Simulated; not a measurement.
**SrZrO3 (model cell, started as cubic perovskite with Zr in the octahedra): from the cell to its phonons**

Task: relax SrZrO3 (model cell, started as cubic perovskite with Zr in the octahedra), then find its harmonic phonons.

Main program and level: unnamed code; DFT LDA, scalar-relativistic, plane waves, PAW; PAW set soft_1.

The structure was built from a prototype and need not be the compound's stable phase.

## (1) Starting point

It takes space group Pm-3m (No. 221, cubic). The conventional cell has a = 4.130 Å, b = 4.130 Å, c = 4.130 Å, α = 90.00°, β = 90.00°, γ = 90.00°. Nearest to Sr lie 12 O at 2.92 Å. Zr has 6 O at 2.06 Å nearest. O has 2 Zr at 2.06 Å and 4 Sr at 2.92 Å nearest. Farther neighbours and most contacts between anions are not listed.

## (2) Bringing the structure to rest

Harmonic phonons are second derivatives at a point where the forces vanish, and they are wanted at zero stress, so atoms and cell are relaxed first.

Input file input.yaml:

```yaml
crystal:
  lattice:
    - [4.13, 0.0, 0.0]
    - [0.0, 4.13, 0.0]
    - [0.0, 0.0, 4.13]
  atoms:
    - { symbol: Sr, position: [0.0, 0.0, 0.0] }
    - { symbol: Zr, position: [0.5, 0.5, 0.5] }
    - { symbol: O, position: [0.5, 0.5, 0.0] }
    - { symbol: O, position: [0.5, 0.0, 0.5] }
    - { symbol: O, position: [0.0, 0.5, 0.5] }
kpoints:
  mp_grid: { grid: [6, 6, 6] }
hamiltonian:
  xc: lda
  pseudopotentials: { kind: paw, paw: { folder: soft_1 }, xc_functional: pbe }
scf:
  occupations: { method: gaussian, width: 0.02 }
output:
  forces: true
  stress: true
  eigenvalues: true
relax:
  adjacent_minimum: "off"
  f_tol: 0.005
  max_steps: 80
  cell: { stress_tol: 0.05 }
```

Run with:

```console
dft run input.yaml --threads 4 --pin off --max-ram 16384MiB --backend cpu --events-out ev --progress --plain --runs-dir out
```

Numbers of over 12 decimals in the logs are rounded to 6 here.

The program printed:

```text
Engine: dft, x86_64-unknown-linux-gnu
Pseudopotentials: kind: paw
Pseudopotential: Sr, paw, valence charge 10, recommended cutoff 420 eV (normal), soft_1/Sr.paw
Pseudopotential: Zr, paw, valence charge 12, recommended cutoff 420 eV (normal), soft_1/Zr.paw
Pseudopotential: O, paw, valence charge 6, recommended cutoff 420 eV (normal), soft_1/O.paw
Functional definition: SPW92
  exchange = slater_x
  correlation = pw_c
Crystal: 5 atoms, lattice volume = 70.445 Å³
Basis set: ecut = 420 eV, 1357 PW (Γ)
Bands: 25, of which v1, the nominal top of the filled ones, is band 20 counted from 1 (19 counted from 0)
Symmetry: 48 space group operations
Space group: Pm-3m (ITA 221), of the structure as read, at distance tolerance 4.1e-5 Å
k-points: 20 of 216
Non-local potential: Sr, projectors of the file, l = 0: 3, l = 1: 2, l = 2: 2
Non-local potential: Zr, projectors of the file, l = 0: 3, l = 1: 2, l = 2: 2, l = 3: 1
Non-local potential: O, projectors of the file, l = 0: 2, l = 1: 2, l = 2: 1
PAW form: soft (Blöchl's): semilocal exchange-correlation on the pseudo side does not see the compensation charge
PAW frozen core: Sr, regenerated for the run's functional, and the local potential with it (the file was generated under x = pbe(κ = 0.804, μ = 0.219515), c = pbe(β = 0.066725))
PAW frozen core: Zr, regenerated for the run's functional, and the local potential with it (the file was generated under x = pbe(κ = 0.804, μ = 0.219515), c = pbe(β = 0.066725))
PAW frozen core: O, regenerated for the run's functional, and the local potential with it (the file was generated under x = pbe(κ = 0.804, μ = 0.219515), c = pbe(β = 0.066725))
PAW one-centre angular grid: Sr, 110 points (default); XC on 64 Gauss nodes
PAW one-centre angular grid: Zr, 590 points (default); XC on 64 Gauss nodes
PAW one-centre angular grid: O, 110 points (default); XC on 64 Gauss nodes
Initial density: superposition of atomic densities (chi_scale 0.1, normalization cell, long waves kept (reshape's long-wave potential 0.00 eV rms))
Initial wavefunctions: pseudopotential atomic-orbital guess
Functional: x = slater, c = lda
SCF iter   1: F=—  HF=-9197.166416 eV  |F-HF|=—  |Δ(HF+E_count)|=         —  Δρ=5.69e-2  dr2=1.55e0  ethr=3.10e-3  ⟨swp⟩=8.7  Hψ=2931  notcnv=0
preconditioner: auto → Resta (q_TF=auto, 2.483 Å⁻¹)  ε∞=3.7  [insulator: Δε(μ)=2.675 eV  Ē_g=16.153 eV  σ=0.020 eV  W_gap=1.00  n_scr=18 (ndim 8)  ℏωp=26.5 eV  f_vac=0.000  D(μ)=0.00/eV (n_scr^D=0)  ε∞_Penn≈3.7]
SCF iter   2: F=—  HF=-9196.895391 eV  |F-HF|=—  |Δ(HF+E_count)|=   2.71e-1  Δρ=2.51e-2  dr2=4.07e-1  ethr=3.10e-3  ⟨swp⟩=2.7  Hψ=999  notcnv=0  defer=20
SCF iter   3: F=—  HF=-9196.846170 eV  |F-HF|=—  |Δ(HF+E_count)|=   4.92e-2  Δρ=1.36e-2  dr2=8.82e-2  ethr=1.02e-3  ⟨swp⟩=2.1  Hψ=854  notcnv=0  defer=20
SCF iter   4: F=—  HF=-9196.833354 eV  |F-HF|=—  |Δ(HF+E_count)|=   1.28e-2  Δρ=2.70e-3  dr2=3.24e-3  ethr=2.20e-4  ⟨swp⟩=2.7  Hψ=903  notcnv=0  defer=20
SCF iter   5: F=—  HF=-9196.833943 eV  |F-HF|=—  |Δ(HF+E_count)|=   5.90e-4  Δρ=2.73e-4  dr2=4.00e-5  ethr=8.11e-6  ⟨swp⟩=2.0  Hψ=936  notcnv=0  defer=20
SCF iter   6: F=—  HF=-9196.833966 eV  |F-HF|=—  |Δ(HF+E_count)|=   2.26e-5  Δρ=7.18e-5  dr2=3.67e-6  ethr=9.99e-8  ⟨swp⟩=2.6  Hψ=898  notcnv=0  defer=20
SCF iter   7: F=—  HF=-9196.833968 eV  |F-HF|=—  |Δ(HF+E_count)|=   1.64e-6  Δρ=1.25e-5  dr2=1.47e-7  ethr=9.18e-9  ⟨swp⟩=2.6  Hψ=806  notcnv=0  defer=20
SCF iter   8: F=-9196.833968 eV  HF=-9196.833968 eV  |F-HF|=9.30e-10  |Δ(HF+E_count)|=   1.57e-8  Δρ=2.12e-6  dr2=2.83e-9  ethr=2.50e-10  ⟨swp⟩=12.5  Hψ=2407  notcnv=0
SCF 1 converged in 8 iterations: F = -9196.833968 eV  dr2 = 2.83e-9
  greatest PAW one-centre occupation: 0.995 electrons in one spin orbital (limit 2), on the Zr atom at site 1 (counted from 0), in its partial waves of l = 0
relax step   1: F+E_penalty+E_count = -9196.83396762 eV  Δ(F+E_penalty+E_count) = +0.000e0 eV  max|allowed force component| = 1.311e-29 eV/Å  Δτ_max = 0.0000 Å  P = -4.189 GPa  Ω = 70.445 Å³  (8 SCF iters, dr2 threshold 1.00e-7 eV, accepted)
Crystal: 5 atoms, lattice volume = 68.046 Å³
Initial density: handed on by an earlier stage of this run
Initial wavefunctions: those handed on with the density
iter 1 solved again at ethr=2.01e-5 eV; its pass at ethr=3.10e-3 eV (dr2=8.02e-3 eV) is discarded
SCF iter   1: F=—  HF=-9196.861798 eV  |F-HF|=—  |Δ(HF+E_count)|=         —  Δρ=4.13e-3  dr2=8.70e-3  ethr=2.01e-5  ⟨swp⟩=1.6  Hψ=2870  notcnv=0
preconditioner: auto → Resta (q_TF=auto, 2.497 Å⁻¹)  ε∞=3.7  [insulator: Δε(μ)=3.347 eV  Ē_g=16.348 eV  σ=0.020 eV  W_gap=1.00  n_scr=18 (ndim 8)  ℏωp=27.0 eV  f_vac=0.000  D(μ)=0.00/eV (n_scr^D=0)  ε∞_Penn≈3.7]
SCF iter   2: F=—  HF=-9196.859349 eV  |F-HF|=—  |Δ(HF+E_count)|=   2.45e-3  Δρ=1.42e-3  dr2=1.39e-3  ethr=2.01e-5  ⟨swp⟩=2.3  Hψ=838  notcnv=0
SCF iter   3: F=—  HF=-9196.858934 eV  |F-HF|=—  |Δ(HF+E_count)|=   4.14e-4  Δρ=7.06e-4  dr2=2.91e-4  ethr=3.47e-6  ⟨swp⟩=2.2  Hψ=768  notcnv=0
SCF iter   4: F=—  HF=-9196.858839 eV  |F-HF|=—  |Δ(HF+E_count)|=   9.50e-5  Δρ=1.29e-4  dr2=8.06e-6  ethr=7.28e-7  ⟨swp⟩=2.0  Hψ=788  notcnv=0
SCF iter   5: F=-9196.858841 eV  HF=-9196.858841 eV  |F-HF|=4.18e-8  |Δ(HF+E_count)|=   1.32e-6  Δρ=1.87e-5  dr2=2.11e-7  ethr=1.25e-9  ⟨swp⟩=5.9  Hψ=2979  notcnv=0
SCF 2 converged in 5 iterations: F = -9196.858841 eV  dr2 = 2.11e-7
relax step   2: F+E_penalty+E_count = -9196.85884082 eV  Δ(F+E_penalty+E_count) = -2.487e-2 eV  max|allowed force component| = 1.578e-29 eV/Å  Δτ_max = 0.0000 Å  P = +1.871 GPa  Ω = 68.046 Å³  energy of the carried Pulay correction = +6.190e-3 eV  (5 SCF iters, dr2 threshold 5.00e-7 eV, accepted)
Crystal: 5 atoms, lattice volume = 68.769 Å³
iter 1 solved again at ethr=2.67e-6 eV; its pass at ethr=3.10e-3 eV (dr2=1.07e-3 eV) is discarded
SCF iter   1: F=—  HF=-9196.861280 eV  |F-HF|=—  |Δ(HF+E_count)|=         —  Δρ=1.30e-3  dr2=8.76e-4  ethr=2.67e-6  ⟨swp⟩=2.0  Hψ=2795  notcnv=0
preconditioner: auto → Resta (q_TF=auto, 2.493 Å⁻¹)  ε∞=3.7  [insulator: Δε(μ)=3.327 eV  Ē_g=16.279 eV  σ=0.020 eV  W_gap=1.00  n_scr=18 (ndim 8)  ℏωp=26.9 eV  f_vac=0.000  D(μ)=0.00/eV (n_scr^D=0)  ε∞_Penn≈3.7]
SCF iter   2: F=—  HF=-9196.861028 eV  |F-HF|=—  |Δ(HF+E_count)|=   2.52e-4  Δρ=4.43e-4  dr2=1.39e-4  ethr=2.19e-6  ⟨swp⟩=2.0  Hψ=728  notcnv=0
SCF iter   3: F=—  HF=-9196.860989 eV  |F-HF|=—  |Δ(HF+E_count)|=   3.85e-5  Δρ=2.20e-4  dr2=2.90e-5  ethr=3.47e-7  ⟨swp⟩=2.5  Hψ=820  notcnv=0
SCF iter   4: F=—  HF=-9196.860980 eV  |F-HF|=—  |Δ(HF+E_count)|=   9.23e-6  Δρ=3.92e-5  dr2=7.24e-7  ethr=7.26e-8  ⟨swp⟩=2.1  Hψ=794  notcnv=0
SCF iter   5: F=-9196.860980 eV  HF=-9196.860980 eV  |F-HF|=3.57e-9  |Δ(HF+E_count)|=   1.02e-7  Δρ=5.52e-6  dr2=1.84e-8  ethr=1.25e-9  ⟨swp⟩=6.8  Hψ=2413  notcnv=0
SCF 3 converged in 5 iterations: F = -9196.860980 eV  dr2 = 1.84e-8
relax step   3: F+E_penalty+E_count = -9196.86098008 eV  Δ(F+E_penalty+E_count) = -2.139e-3 eV  max|allowed force component| = 5.959e-30 eV/Å  Δτ_max = 0.0000 Å  P = -0.069 GPa  Ω = 68.769 Å³  energy of the carried Pulay correction = +4.302e-3 eV  (5 SCF iters, dr2 threshold 5.00e-7 eV, accepted)
[...]
relax step   4: F+E_penalty+E_count = -9196.86105325 eV  Δ(F+E_penalty+E_count) = -7.317e-5 eV  max|allowed force component| = 2.735e-30 eV/Å  Δτ_max = 0.0000 Å  P = -0.001 GPa  Ω = 68.743 Å³  energy of the carried Pulay correction = +4.369e-3 eV  (4 SCF iters, dr2 threshold 1.19e-8 eV, accepted)
[...]
relax step   5: F+E_penalty+E_count = -9196.85724052 eV  Δ(F+E_penalty+E_count) = +3.813e-3 eV  max|allowed force component| = 2.468e-30 eV/Å  Δτ_max = 0.0000 Å  P = -0.107 GPa  Ω = 68.743 Å³  stress off target by 1.07e-1 GPa  SCF on the basis re-selected at this cell (its energy is not comparable with the rows above)  (5 SCF iters)
[...]
relax step   6: F+E_penalty+E_count = -9196.85735894 eV  Δ(F+E_penalty+E_count) = -1.184e-4 eV  max|allowed force component| = 5.448e-29 eV/Å  Δτ_max = 0.0000 Å  P = -0.001 GPa  Ω = 68.702 Å³  energy of the carried Pulay correction = +1.047e-4 eV  (4 SCF iters, dr2 threshold 2.86e-8 eV, accepted)
iter 1 solved again at ethr=2.53e-6 eV; its pass at ethr=3.10e-3 eV (dr2=1.01e-3 eV) is discarded
SCF iter   1: F=—  HF=-9196.857359 eV  |F-HF|=—  |Δ(HF+E_count)|=         —  Δρ=2.90e-6  dr2=3.58e-9  ethr=2.53e-6  ⟨swp⟩=3.2  Hψ=4225  notcnv=0
eigensolver tolerance schedule: the retry pair's looser diagonalisation over-reported the residual by 282463.95 of it (diagonalisation noise at an unbounded share of the residual, at the tolerance the schedule requests for it); recorded, not acted on — ethr = c·dr2/N_el stays at c = 1.0e-1
SCF iter   2: F=—  HF=-9196.857359 eV  |F-HF|=—  |Δ(HF+E_count)|=   4.43e-7  Δρ=2.14e-6  dr2=2.47e-9  ethr=8.96e-12  ⟨swp⟩=5.0  Hψ=1795  notcnv=0
SCF iter   3: F=—  HF=-9196.857359 eV  |F-HF|=—  |Δ(HF+E_count)|=  3.31e-10  Δρ=1.25e-6  dr2=7.24e-10  ethr=6.17e-12  ⟨swp⟩=2.4  Hψ=784  notcnv=0
SCF iter   4: F=—  HF=-9196.857359 eV  |F-HF|=—  |Δ(HF+E_count)|=  3.27e-11  Δρ=7.10e-7  dr2=2.10e-10  ethr=1.81e-12  ⟨swp⟩=2.0  Hψ=875  notcnv=0
SCF iter   5: F=-9196.857359 eV  HF=-9196.857359 eV  |F-HF|=3.27e-11  |Δ(HF+E_count)|=  3.27e-11  Δρ=3.26e-7  dr2=3.96e-11  ethr=1.00e-12  ⟨swp⟩=3.8  Hψ=2091  notcnv=0
SCF 7 converged in 5 iterations: F = -9196.857359 eV  dr2 = 3.96e-11
relax step   7: F+E_penalty+E_count = -9196.85735894 eV  Δ(F+E_penalty+E_count) = -1.455e-10 eV  max|allowed force component| = 3.250e-29 eV/Å  Δτ_max = 0.0000 Å  P = -0.002 GPa  Ω = 68.702 Å³  stress off target by 1.82e-3 GPa  SCF on the basis re-selected at this cell (its energy is not comparable with the rows above)  (5 SCF iters)
basis re-selected at this cell: Δ(F+E_penalty+E_count) = -1.455e-10 eV, ΔP = -0.001 GPa vs the last step (what re-selecting the basis moved, of the pressure what is left beyond the Pulay correction that the steps carried, after the strain that the cell walked since its last selection, with what the two solves' SCF thresholds leave and, on support functions, any second-order correction that the steps lacked; it is no  [...]
SCF converged after 5 iterations
Free energy (F): -9196.857359 eV
Harris-Foulkes:  -9196.857359 eV  (|F-HF|=3.27e-11)
Internal energy: -9196.857359 eV  (E = F + TS)
E sigma→0 (E₀):  -9196.857359 eV
Fermi energy:    10.779766 eV
--- Per-component energies (eV) ---
  E_band       = -163.403080
  E_kinetic    = 1057.759157
  E_local      = -2245.297589  (includes V_loc(G=0)·N_el)
  E_nonlocal   = 476.047279
  E_hartree    = 718.547313
  E_xc         = -541.984406
  E_vxc        = -614.339822  (∫ρ·V_xc dr)
  E_paw        = -5906.177011  (= ΣΔE_a)
  E_vpaw       = -274.669030  (= ΣTr[D̂ρ^β])
  E_aug_tail   = 0.002331  (compensation charges beyond the density's cutoff)
  E_ewald      = -2756.709732
  E_core_change = 0.955299  (= ΣΔE_core)
  E_smearing   = -0.000000  (= −TS)
  E_closure    = 0.000000  (closes the sum)
  Σ components = -9196.857359   (vs F -9196.857359, Δ=0.00e0)
--- Forces (eV/Å), atoms counted from 1 ---
  atom   1  Sr     0.00000000     0.00000000    -0.00000000
  atom   2  Zr    -0.00000000     0.00000000    -0.00000000
  atom   3  O     -0.00000000     0.00000000     0.00000000
  atom   4  O      0.00000000     0.00000000     0.00000000
  atom   5  O     -0.00000000    -0.00000000     0.00000000
  max |Σ_I F_I| component: 5.10e-29 eV/Å
--- Stress (GPa, compression-positive) ---
       -0.001825      -0.000000       0.000000
       -0.000000      -0.001825       0.000000
        0.000000       0.000000      -0.001825
  P = ⅓ Tr σ = -0.0018 GPa (-0.018 kbar)
--- Band table (eV; the first three rows and the last of 20) ---
  k-point 0: bands = [... 16 lower, 8.0472, 8.8936, 8.8936, 8.8936, 12.4443, 12.4443, 12.4443, 13.7463, ... 1 higher]
  k-point 1: bands = [... 16 lower, 7.8505, 8.0427, 8.8349, 8.8349, 12.5470, 13.0968, 13.0968, 14.2843, ... 1 higher]
  k-point 2: bands = [... 16 lower, 7.3583, 7.5046, 8.7773, 8.7773, 12.7835, 14.4151, 14.4151, 15.1010, ... 1 higher]
  k-point 19: bands = [... 16 lower, 5.5662, 9.1152, 9.1152, 9.1152, 15.2975, 15.2975, 15.2975, 16.6863, ... 1 higher]
--- Relaxed structure (5 steps of the walk, 5 accepted, 2 SCFs on fresh bases) ---
  F+E_penalty+E_count = -9196.85735894 eV   max|allowed force component| = 3.250e-29 eV/Å   (the final SCF, on the basis selected at the relaxed cell)
  cell:  # Å, volume = 68.7022 Å³
    - [4.095656, 0, 0]
    - [0, 4.095656, 0.0]
    - [0, 0.0, 4.095656]
  atoms:
    - { symbol: Sr, position: [0, 0, 0] }
    - { symbol: Zr, position: [0.500000, 0.500000, 0.500000] }
    - { symbol: O, position: [0.500000, 0.500000, 0] }
    - { symbol: O, position: [0.500000, 0, 0.500000] }
    - { symbol: O, position: [0, 0.500000, 0.500000] }
```

Run time: 2.6 s. Hardware: 4 threads of Intel Xeon 6975P-C (Granite Rapids), shared host; peak memory 0.43 GiB.

Relaxation path:

```tsv
step	energy less that of the first step (eV)	largest force component (eV/Å)	pressure (GPa)	volume (Å³)
1	0.0000	0.0000	-4.19	70.44
2	-0.0249	0.0000	1.87	68.05
3	-0.0270	0.0000	-0.07	68.77
4	-0.0271	0.0000	0.00	68.74
5*	-0.0233	0.0000	-0.11	68.74
6	-0.0234	0.0000	0.00	68.70
7*	-0.0234	0.0000	0.00	68.70
```

Relaxation steps marked * repeat the geometry before them on a plane-wave basis chosen anew for their cell, so energy and pressure can jump there.

The run keeps the 48 symmetry operations that it works with, so distortions that break them were not tested.

```tsv
conventional cell, symmetrised	before	after	change
a (Å)	4.130	4.096	-0.8 %
b (Å)	4.130	4.096	-0.8 %
c (Å)	4.130	4.096	-0.8 %
volume (Å³/atom)	14.09	13.74	-2.5 %
```

The relaxed structure:

```xyz
5
Lattice="4.0957 0.0000 0.0000 0.0000 4.0957 0.0000 0.0000 0.0000 4.0957" Properties=species:S:1:pos:R:3 pbc="T T T"
Sr    0.0000    0.0000    0.0000
Zr    2.0478    2.0478    2.0478
O     2.0478    2.0478    0.0000
O     2.0478    0.0000    2.0478
O     0.0000    2.0478    2.0478
```

Numbers from this step:

| Item | Value |
| --- | --- |
| pressure | -0.001825 GPa |
| gap on the k-mesh | 3.329 eV |
| volume per atom | 13.74 Å³ |
| direct gap on mesh | 3.551 eV |

In this step the volume went from 14.09 to 13.74 Å³/atom.

## (3) Relaxing to small forces for the phonons

Phonons need a cell at rest on their own settings, so the relaxation is repeated with tight tolerances on forces and stress, using the mesh and the filling of the phonon run that follows.

Input file input.yaml:

```yaml
crystal:
  lattice:
    - [4.0956561794, 0.0, 0.0]
    - [0.0, 4.0956561794, 0.0]
    - [0.0, 0.0, 4.0956561794]
  atoms:
    - { symbol: Sr, position: [0.0, 0.0, 0.0] }
    - { symbol: Zr, position: [0.5, 0.5, 0.5] }
    - { symbol: O, position: [0.5, 0.5, 0.0] }
    - { symbol: O, position: [0.5, 0.0, 0.5] }
    - { symbol: O, position: [0.0, 0.5, 0.5] }
kpoints:
  mp_grid: { grid: [8, 8, 8] }
hamiltonian:
  xc: lda
  pseudopotentials: { kind: paw, paw: { folder: soft_1 }, xc_functional: pbe }
scf:
  occupations: { method: fixed }
output:
  forces: true
  stress: true
  eigenvalues: true
  write_density: true
  write_potential: true
  elf: true
  volumetric_format: npy
relax:
  adjacent_minimum: "off"
  f_tol: 0.001
  max_steps: 60
  cell: { stress_tol: 0.01 }
```

The program printed:

```text
[...]
Crystal: 5 atoms, lattice volume = 68.702 Å³
Basis set: ecut = 420 eV, 1357 PW (Γ)
Bands: 25, of which v1, the nominal top of the filled ones, is band 20 counted from 1 (19 counted from 0)
Symmetry: 48 space group operations
[...]
k-points: 35 of 512
[...]
--- Relaxed structure (1 steps of the walk, 1 accepted, 1 SCFs on fresh bases) ---
[...]
cell:  # Å, volume = 68.7022 Å³
    - [4.0956561794, 0.0, 0.0]
    - [0.0, 4.0956561794, 0.0]
    - [0.0, 0.0, 4.0956561794]
  atoms:
    - { symbol: Sr, position: [0.0, 0.0, 0.0] }
    - { symbol: Zr, position: [0.5, 0.5, 0.5] }
    - { symbol: O, position: [0.5, 0.5, 0.0] }
    - { symbol: O, position: [0.5, 0.0, 0.5] }
    - { symbol: O, position: [0.0, 0.5, 0.5] }
[key lines of the parts left out:]
SCF converged after 6 iterations
Free energy (F): -9196.857609 eV
Fermi energy:    9.115129 eV
P = ⅓ Tr σ = -0.0029 GPa (-0.029 kbar)
```

It took 1.3 s on 4 threads; peak memory 0.43 GiB; 4.3 s of CPU time.

Little changed from the start: no atom moved by 0.005 Å and no cell edge by 0.1 %.

This step gave:

- pressure: -0.002898 GPa

Electrostatic potential energy in the ac plane at fractional y = 0.500, with atoms of Zr and O within 0.2 Å of it. With pseudopotentials it is smooth inside the atoms' cores, unlike the true potential.

Ten even steps from '0' (-48 eV) to '9' (14 eV), each cell a mean:
```
99999632479999
99999854699999
99999988899999
99998766789999
67997421258997
34785200027864
13684100016842
23784100026853
56986311247986
99998644578999
99999888899999
99999976799999
99999633479999
99999521369999
```
Columns run along a (4.1 Å; values clipped at the 3rd and 97th percentile), rows up along c (4.1 Å). Atoms in or near the plane, at fractional coordinates: Zr at (0.50, 0.50), O at (0.50, 0.00), O at (0.00, 0.50).

Valence density in the ac plane at fractional y = 0.500, with atoms of Zr and O within 0.2 Å of it. It is the smooth field of the valence electrons, not physical close to the nuclei.

Ten even steps from '0' (0.0 e/Å³) to '9' (7.7 e/Å³), each cell a mean:
```
00000267410000
00000123200000
00000001000000
00000011000000
21000133210001
54101355420024
96211455531137
85101355531026
22000134310012
00000011100000
00000001000000
00000012100000
00000256410000
00000289520000
```
Columns run along a (4.1 Å), rows up along c (4.1 Å). Atoms in or near the plane, at fractional coordinates: Zr at (0.50, 0.50), O at (0.50, 0.00), O at (0.00, 0.50).

ELF in the ac plane at fractional y = 0.500, with atoms of Zr and O within 0.2 Å of it. It is the smooth field of the valence electrons, not physical close to the nuclei.

Ten even steps from '_' (0.02) to '@' (0.81), each cell a mean:
```
____..==%%@@%%##@@@@##--____
______::##@@@@@@@@@@++..____
==--..__::==++++++--..__..--
%%##--..__::--==--..__..++##
@@@@##::::**@@@@%%++..--@@@@
%%@@%%--++@@%%##@@%%--++@@@@
==%%@@==**@@++::##@@==++@@##
**@@@@--++@@**++%%@@--++@@%%
@@@@%%::--##@@@@@@**::==@@@@
@@%%++....--++**++::__::##%%
++==..__..::--==--::..__::==
....__..++%%@@@@%%##--..__..
____..==%%@@@@%%@@@@##--____
____..++@@@@**==%%@@%%==____
```
Columns run along a (4.1 Å), rows up along c (4.1 Å). Atoms in or near the plane, at fractional coordinates: Zr at (0.50, 0.50), O at (0.50, 0.00), O at (0.00, 0.50).

The forces vanish by symmetry and the pressure is -0.003 GPa, within the tolerances set. The cell now holds 13.74 Å³/atom.

(Continued in part 2 of 2.)

[Logs are printed without paths, hosts, clocks, repeated set-up lines and the standing remarks that a program may print on its own settings, such as how far it seeks lower states.]

[Hosts, paths, dates, database ids (printed as entryN), source tags and the programs' standing remarks are cut or masked in the printed files.]
